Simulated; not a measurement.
# GeCl2 (model cell, started as fluorite): following an unstable mode, part 3 of 3

Wanted: the energy along a soft mode of GeCl2 (model cell, started as fluorite) and the structure at the end.

DFT PBEsol, scalar-relativistic, plane waves, PAW.

So far. Step 5 (Energy along the mode, all amplitudes (two of the runs …): The lowest of the steps tried is at 0.32 Å, 15.5 meV/atom below the parent; the bottom of the well need not coincide with a step. Step 7 (The new phase in its own primitive cell): The largest force component left is 0.72 meV/Å and the pressure is 0.002 GPa, within the tolerances set. The cell now holds 27.15 Å³/atom. The relaxed cell has a, b, c = 4.337, 6.638, 5.658 Å (conventional setting).

The structure was built from a prototype and need not be the compound's stable phase.

### Step 8. Modes of the new phase, k-mesh 6×4×4

A relaxed structure may still be a saddle point, so its zone-centre modes are computed. The response to a homogeneous field gives the Born charges and the dielectric tensor, and its change with displacement the Raman tensors.

File input.yaml:

```yaml
crystal:
  lattice:
    - [4.3369649164, 0.0, 0.0]
    - [0.0, 6.6383673065, 0.0]
    - [0.0, 0.0, 5.6583352333]
  atoms:
    - { symbol: Ge, position: [0.5, 0.5, 0.0887915567] }
    - { symbol: Ge, position: [0.0, 0.0, 0.9112084433] }
    - { symbol: Cl, position: [0.5, 0.2546829634, 0.7695233428] }
    - { symbol: Cl, position: [0.0, 0.7546829634, 0.2304766572] }
    - { symbol: Cl, position: [0.5, 0.7453170366, 0.7695233428] }
    - { symbol: Cl, position: [0.0, 0.2453170366, 0.2304766572] }
kpoints:
  mp_grid: { grid: [6, 4, 4] }
hamiltonian:
  xc: pbesol
scf:
  occupations: { method: fixed }
output:
  eigenvalues: true
phonons:
  method: dfpt
  dielectric: true
  rigid_motions: translations
  raman: true
```

The run is started by

```
dft run input.yaml --threads 4 --pin off --max-ram 7168MiB --backend cpu --events-out ev --progress --plain --runs-dir out
```

Numbers of over 12 decimals in the logs are rounded to 6 here.

Log:

```text
[...]
Crystal: 6 atoms, lattice volume = 162.906 Å³
Basis set: ecut = 420 eV, 3199 PW (Γ), exchange–correlation on 60×96×80 points (8 copies of the dense FFT grid, shifted against one another)
Bands: 34, of which v1, the nominal top of the filled ones, is band 28 counted from 1 (27 counted from 0)
Symmetry: 8 space group operations
k-points: 52 of 96 (irreducible under 1 space group operation, time reversal used)
[...]
SCF iter   1: F=—  HF=-12754.403518 eV  |F-HF|=—  |Δ(HF+E_count)|=         —  Δρ=4.39e-3  dr2=4.90e-2  ethr=1.77e-3  ⟨swp⟩=5.0  Hψ=6648  notcnv=0  defer=185
[...]
SCF iter  10: F=-12754.391748 eV  HF=-12754.391748 eV  |F-HF|=3.46e-11  |Δ(HF+E_count)|=  6.40e-10  Δρ=5.44e-8  dr2=9.21e-12  ethr=1.00e-12  ⟨swp⟩=11.8  Hψ=10112  notcnv=0
SCF 1 converged in 10 iterations: F = -12754.391748 eV  dr2 = 9.21e-12
[...]
DFPT response loops at Γ: preconditioner auto → Resta (q_TF=auto, 2.283 Å⁻¹)  ε∞=4.8 (no band partly filled); β = 1.00, the filter's whole step (`scf.mixing.beta` (0.50) is not read by the response loops at its default; to damp them type it under 1.00, their step now; it binds the ground state too); Broyden in place of MSR1
── the response to a field inside a basis, on 8×6×6 k-points: an SCF that follows is theirs, and a resumed run solves both again ──
Bands: 29, of which v1, the nominal top of the filled ones, is band 28 counted from 1 (27 counted from 0)
k-points: 36 of 288
[...]
Eigensolver: Dense (36 Hₖ)
SCF iter   1: F=—  HF=-12754.345191 eV  |F-HF|=—  |Δ(HF+E_count)|=         —  Δρ=2.64e-4  dr2=2.48e-5  ethr=1.00e-1
[...]
SCF iter   7: F=-12754.345223 eV  HF=-12754.345223 eV  |F-HF|=1.98e-10  |Δ(HF+E_count)|=   1.65e-9  Δρ=1.13e-7  dr2=4.04e-11  ethr=1.18e-12
SCF 1 converged in 7 iterations: F = -12754.345223 eV  dr2 = 4.04e-11
[...]
SCF converged after 10 iterations
Free energy (F): -12754.391748 eV
[...]
Internal energy: -12754.391748 eV  (E = F + TS)
E sigma→0 (E₀):  -12754.391748 eV
Fermi energy:    2.490948 eV
[...]
--- Band table (eV; the first three rows and the last of 52) ---
  k-point 0: bands = [... 24 lower, 1.3849, 1.7565, 1.7676, 1.8154, 5.2049, 5.5379, 6.4890, 6.6739, ... 2 higher]
  k-point 1: bands = [... 24 lower, 1.4396, 1.5820, 1.7256, 1.8535, 5.2341, 5.6280, 6.6276, 7.1126, ... 2 higher]
  k-point 2: bands = [... 24 lower, 1.4575, 1.6743, 1.7724, 1.8635, 5.2643, 5.7805, 6.7982, 7.3322, ... 2 higher]
  k-point 51: bands = [... 24 lower, 1.3468, 1.3468, 2.2674, 2.2674, 6.2487, 6.2487, 7.3715, 7.3715, ... 2 higher]
--- Phonons (Γ-DFPT): 6 representative perturbations + reference, on 52 of 96 k-points (Σ response iterations 22) ---
  k mesh reduced under 1 symmetry operation, with k and −k counted as one. Each operation leaves every solved perturbation unchanged. A smaller set is not considered because the run solves the response to a homogeneous field
  ASR residual: 4.323e-5 → 0.000e0 eV/Å²; symmetrization residual: 1.594e-5 eV/Å²
  ASR residual per site (eV/Å²): 1.35e-5 1.35e-5 4.32e-5 4.32e-5 4.32e-5 4.32e-5
  Γ frequencies (cm⁻¹): 0.00 0.00 0.00 12.83 39.26 51.37 62.56 76.92 98.56 112.58 141.28 142.29 150.11 164.57 182.46 219.04 252.65 293.54
  ε∞ (high-frequency dielectric tensor):
        4.544543    -0.000000     0.000000
       -0.000000     5.350632    -0.000000
        0.000000    -0.000000     3.192996
  ε⁰ (static dielectric tensor: ions relaxed, cell fixed):
       19.679132    -0.000000    -0.000000
       -0.000000  1450.994671    -0.000000
       -0.000000    -0.000000     3.941939
  ε⁰ − ε∞ (ionic part):
       15.134590    -0.000000    -0.000000
       -0.000000  1445.644039    -0.000000
       -0.000000    -0.000000     0.748943
  softest optical mode at Γ: 12.83 cm⁻¹; the repairs (sum rule, projections) moved no ω² at Γ by more than (1.64 cm⁻¹)²
  Born effective charges Z* (e; rows j = field, columns β = displacement):
    site 0:
         2.95488   -0.00000   -0.00000
        -0.00000    4.37680   -0.00000
         0.00000   -0.00000    1.66122
    site 1:
         2.95488   -0.00000   -0.00000
        -0.00000    4.37680   -0.00000
         0.00000   -0.00000    1.66122
    site 2:
        -1.47744    0.00000    0.00000
         0.00000   -2.18840   -0.89823
        -0.00000   -0.25800   -0.83061
    site 3:
        -1.47744    0.00000    0.00000
         0.00000   -2.18840    0.89823
        -0.00000    0.25800   -0.83061
    site 4:
        -1.47744    0.00000    0.00000
         0.00000   -2.18840    0.89823
        -0.00000    0.25800   -0.83061
    site 5:
        -1.47744    0.00000    0.00000
         0.00000   -2.18840   -0.89823
        -0.00000   -0.25800   -0.83061
  Z* charge neutrality: 4.569e-3 e pre-enforcement
  solved inside a basis spanned on kpoints, on 8×6×6 k-points: ε∞ is read to err by 1.7e-2, Z* by 1.6e-2 e (field_mesh: kpoints solves on kpoints); Z* is corrected for what the basis lacks
  Raman tensors (in the event stream and the table raman_tensors.tsv): an entry may err by 1.9e-1 Å², one of the second-order susceptibility by 2.5e-18 pm/V (basis, points and sum rule); their sum over the sites missed zero by 8.882e-16 Å² ahead of its enforcement
  optical modes at Γ without the LO–TO term, one row a degenerate level:
      ω (cm⁻¹)  modes    IR ((D/Å)²/amu)  static Raman (Å⁴/amu)  depolarisation
         12.83      1            18.1000                 0.0000               —
         39.26      1             0.0000                14.4632           0.750
         51.37      1             0.0000                 0.9917           0.750
         62.56      1             0.0000                 0.0000               —
         76.92      1             0.0000                17.7787           0.455
         98.56      1            11.2293                 0.0000               —
        112.58      1             0.0000                 4.2379           0.750
        141.28      1             8.6372                 0.0000               —
        142.29      1             0.0000                 2.7297           0.750
        150.11      1             0.0000                90.7498           0.750
        164.57      1             0.0000                49.0471           0.735
        182.46      1             0.7598                 0.0000               —
        219.04      1             0.0000               275.3166           0.015
        252.65      1             0.0000                 0.3791           0.750
        293.54      1             2.9627                 0.0000               —
  optical modes at Γ + LO–TO along q̂ = [1.0000, 0.0000, 0.0000]:
      ω (cm⁻¹)  modes    IR ((D/Å)²/amu)  static Raman (Å⁴/amu)  depolarisation
         12.83      1            18.1000                 0.0000               —
         39.26      1             0.0000                14.4632           0.750
         51.37      1             0.0000                 0.9917           0.750
         62.56      1             0.0000                 0.0000               —
         76.92      1             0.0000                17.7787           0.455
        112.58      1             0.0000                 4.2379           0.750
        141.28      1             8.6372                 0.0000               —
        142.29      1             0.0000                 2.7297           0.750
        150.11      1             0.0000                90.7498           0.750
        164.57      1             0.0000                49.0471           0.735
        182.46      1             0.7598                 0.0000               —
        205.10      1            11.2293                 0.0000               —
        219.04      1             0.0000               275.3166           0.015
        252.65      1             0.0000                 0.3791           0.750
        293.54      1             2.9627                 0.0000               —
  optical modes at Γ + LO–TO along q̂ = [0.0000, 1.0000, 0.0000]:
      ω (cm⁻¹)  modes    IR ((D/Å)²/amu)  static Raman (Å⁴/amu)  depolarisation
         39.26      1             0.0000                14.4632           0.750
         51.37      1             0.0000                 0.9917           0.750
         62.56      1             0.0000                 0.0000               —
         76.92      1             0.0000                17.7787           0.455
         98.56      1            11.2293                 0.0000               —
        110.16      1             0.6248                 0.0000               —
        112.58      1             0.0000                 4.2379           0.750
        142.29      1             0.0000                 2.7297           0.750
        150.11      1             0.0000                90.7498           0.750
        164.57      1             0.0000                49.0471           0.735
        182.46      1             0.7598                 0.0000               —
        219.04      1             0.0000               275.3166           0.015
        252.65      1             0.0000                 0.3791           0.750
        270.95      1            26.1124                 0.0000               —
        293.54      1             2.9627                 0.0000               —
  optical modes at Γ + LO–TO along q̂ = [0.0000, 0.0000, 1.0000]:
      ω (cm⁻¹)  modes    IR ((D/Å)²/amu)  static Raman (Å⁴/amu)  depolarisation
         12.83      1            18.1000                 0.0000               —
         39.26      1             0.0000                14.4632           0.750
         51.37      1             0.0000                 0.9917           0.750
         62.56      1             0.0000                 0.0000               —
         76.92      1             0.0000                17.7787           0.455
         98.56      1            11.2293                 0.0000               —
        112.58      1             0.0000                 4.2379           0.750
        141.28      1             8.6372                 0.0000               —
        142.29      1             0.0000                 2.7297           0.750
        150.11      1             0.0000                90.7498           0.750
        164.57      1             0.0000                49.0471           0.735
        189.22      1             0.4884                 0.0000               —
        219.04      1             0.0000               275.3166           0.015
        252.65      1             0.0000                 0.3791           0.750
        314.52      1             3.2340                 0.0000               —
```

It took 5.1 min on 4 threads of Arm Neoverse V2, shared host; peak memory 2 GiB; 19 min of CPU time.

Numbers from this step:

```yaml
sum_rule_residual_before_enforcement: 4.32e-5 eV/Å²
miss_of_the_charge_sum_rule: 0.004569 e
estimated_error_of_the_dielectric_tensor: 0.01735
estimated_error_of_the_born_charges: 0.01602 e
point_group: mmm
highest_optical_mode_at_the_zone_centre_no_lo_to_term: 293.5 cm⁻¹
lowest_optical_zone_centre_mode: 12.83 cm⁻¹
mean_high_frequency_dielectric_constant: 4.363
largest_born_charge_third_of_the_trace: 2.998 e
mean_static_dielectric_constant: 491.5
top_of_the_zone_centre_spectrum_with_the_field: 314.5 cm⁻¹
```

Without the LO-TO term. Patterns of degenerate modes are one choice out of their space. Modes at Γ, with each element's share of the kinetic energy:

| mode | frequency (cm⁻¹) | symmetry | Ge % | Cl % |
| --- | --- | --- | --- | --- |
| 1 | 0.0 | acoustic | 51 | 49 |
| 2 | 0.0 | acoustic | 51 | 49 |
| 3 | 0.0 | acoustic | 51 | 49 |
| 4 | 12.8 | B2u | 44 | 56 |
| 5 | 39.3 | B2g | 80 | 20 |
| 6 | 51.4 | B3g | 0 | 100 |
| 7 | 62.6 | Au | 0 | 100 |
| 8 | 76.9 | Ag | 85 | 15 |
| 9 | 98.6 | B3u | 49 | 51 |
| 10 | 112.6 | B2g | 20 | 80 |
| 11 | 141.3 | B2u | 5 | 95 |
| 12 | 142.3 | B3g | 65 | 35 |
| 13 | 150.1 | B1g | 0 | 100 |
| 14 | 164.6 | Ag | 0 | 100 |
| 15 | 182.5 | B1u | 20 | 80 |
| 16 | 219.0 | Ag | 15 | 85 |
| 17 | 252.7 | B3g | 35 | 65 |
| 18 | 293.5 | B1u | 30 | 70 |

Displacements in mode 4 (12.8 cm⁻¹), the largest set to 1:
```
Ge1  0.00  0.98  0.00
Ge2  0.00  0.98  0.00
Cl3  0.00 -1.00  0.47
Cl4  0.00 -1.00 -0.47
Cl5  0.00 -1.00 -0.47
Cl6  0.00 -1.00  0.47
```

Displacements in mode 13 (150.1 cm⁻¹), the largest set to 1:
```
Ge1  0.00  0.00  0.00
Ge2  0.00  0.00  0.00
Cl3 -1.00  0.00  0.00
Cl4 -1.00  0.00  0.00
Cl5  1.00  0.00  0.00
Cl6  1.00  0.00  0.00
```

Optical modes at the zone centre, without and with the macroscopic field of the longitudinal modes; each column is sorted by frequency, so a row need not hold one and the same mode. Modes with and without the field, by row:

| rank among optical modes | no field (cm⁻¹) | q along (1, 0, 0) (cm⁻¹) | q along (0, 1, 0) (cm⁻¹) | q along (0, 0, 1) (cm⁻¹) |
| --- | --- | --- | --- | --- |
| 1 | 12.8 | 12.8 | 39.3 | 12.8 |
| 2 | 39.3 | 39.3 | 51.4 | 39.3 |
| 3 | 51.4 | 51.4 | 62.6 | 51.4 |
| 4 | 62.6 | 62.6 | 76.9 | 62.6 |
| 5 | 76.9 | 76.9 | 98.6 | 76.9 |
| 6 | 98.6 | 112.6 | 110.2 | 98.6 |
| 7 | 112.6 | 141.3 | 112.6 | 112.6 |
| 8 | 141.3 | 142.3 | 142.3 | 141.3 |
| 9 | 142.3 | 150.1 | 150.1 | 142.3 |
| 10 | 150.1 | 164.6 | 164.6 | 150.1 |
| 11 | 164.6 | 182.5 | 182.5 | 164.6 |
| 12 | 182.5 | 205.1 | 219 | 189.2 |
| 13 | 219 | 219 | 252.7 | 219 |
| 14 | 252.7 | 252.7 | 270.9 | 252.7 |
| 15 | 293.5 | 293.5 | 293.5 | 314.5 |

Born charge (rows field, columns displacement) (e), principal values of the symmetric part by kind of site:

| atom | atoms with these values | low | middle | high | mean |
| --- | --- | --- | --- | --- | --- |
| Ge1 | 2 | 1.66 | 2.95 | 4.38 | 3.00 |
| Cl3 | 4 | -2.40 | -1.48 | -0.62 | -1.50 |

In full for Ge1:

```
2.95 0.00 0.00
0.00 4.38 0.00
0.00 0.00 1.66
```

High-frequency dielectric tensor:

```
4.54 0.00 0.00
0.00 5.35 0.00
0.00 0.00 3.19
```

Static dielectric tensor (ions relaxed, fixed cell):

```
  20    0    0
   0 1451    0
   0    0    4
```

Transverse modes. Infrared lines, with heights relative to the strongest:

| position (cm⁻¹) | relative intensity |
| --- | --- |
| 13 | 100 |
| 39 | 0.0 |
| 51 | 0.0 |
| 63 | 0.0 |
| 77 | 0.0 |
| 99 | 62 |
| 113 | 0.0 |
| 141 | 48 |
| 142 | 0.0 |
| 150 | 0.0 |
| 165 | 0.0 |
| 182 | 4.2 |
| 219 | 0.0 |
| 253 | 0.0 |
| 294 | 16 |

Activity x (w_L - w)^4 (n + 1)/w, 532 nm, 300 K; modes without the macroscopic field alone. Lines of the Raman spectrum (strongest = 100):

| position (cm⁻¹) | relative intensity |
| --- | --- |
| 13 | 0.0 |
| 39 | 100 |
| 51 | 4.1 |
| 63 | 0.0 |
| 77 | 35 |
| 99 | 0.0 |
| 113 | 4.1 |
| 141 | 0.0 |
| 142 | 1.8 |
| 150 | 54 |
| 165 | 25 |
| 182 | 0.0 |
| 219 | 87 |
| 253 | 0.1 |
| 294 | 0.0 |

Before it was imposed, the acoustic sum rule was missed by 4.3e-5 eV/Å² and the charge sum rule by 0.0046 e. Small misses are needed for a sound result but don't prove that mesh and cutoff are converged. The lowest optical mode is real, 12.8 cm⁻¹.

### Step 9. Summary of results

- unstable mode of the parent: q = (0, -0.5, -0.5), 78i cm⁻¹
- depth at the lowest point sampled: 15.5 meV/atom
- largest atomic shift at that point: 0.32 Å
- space group reached (within 0.01 Å): Pmmn
- energy gained over the parent (first relaxation, on the mesh of the frozen mode): 50.5 meV/atom
- volume per atom, phase reached: 27.2 Å³
- gap on the k-mesh, phase reached: 2.63 eV
- lowest optical zone-centre mode, phase reached: 12.8 cm⁻¹
- highest optical mode at the zone centre (no LO-TO term), phase reached: 294 cm⁻¹

What this shows: Along this mode the structure falls into Pmmn, 50.5 meV/atom below the parent. At the parent's cell the well is 15.46 meV/atom deep on the steps tried, with its lowest point at a shift of 0.32 Å. Relaxing atoms and cell changes the gain by +35.01 meV/atom against the lowest step (energies at zero smearing). Most of the total comes from this relaxation. The new phase has no imaginary mode at the zone centre of its cell; other wavevectors were not checked. Of the 6 patterns followed to their end from this parent, this one ends 67.4 meV/atom above the lowest, P4_12_12. Each path keeps the symmetry of its pattern, so a lower phase may lie along a pattern not tried. The program warns that the interpolation holds no quadrupole term, so branches close to Γ can be off in this crystal. An optical mode within 15 cm⁻¹ of zero is at the mercy of small errors in the force constants, and even its sign is uncertain. The starting cell was built on a prototype and not taken from a measurement, so the phase need not exist.

[Logs are printed without paths, hosts, clocks, repeated set-up lines and the standing remarks that a program may print on its own settings, such as how far it seeks lower states.]

[Hosts, paths, dates, database ids (printed as entryN), source tags and the programs' standing remarks are cut or masked in the printed files.]
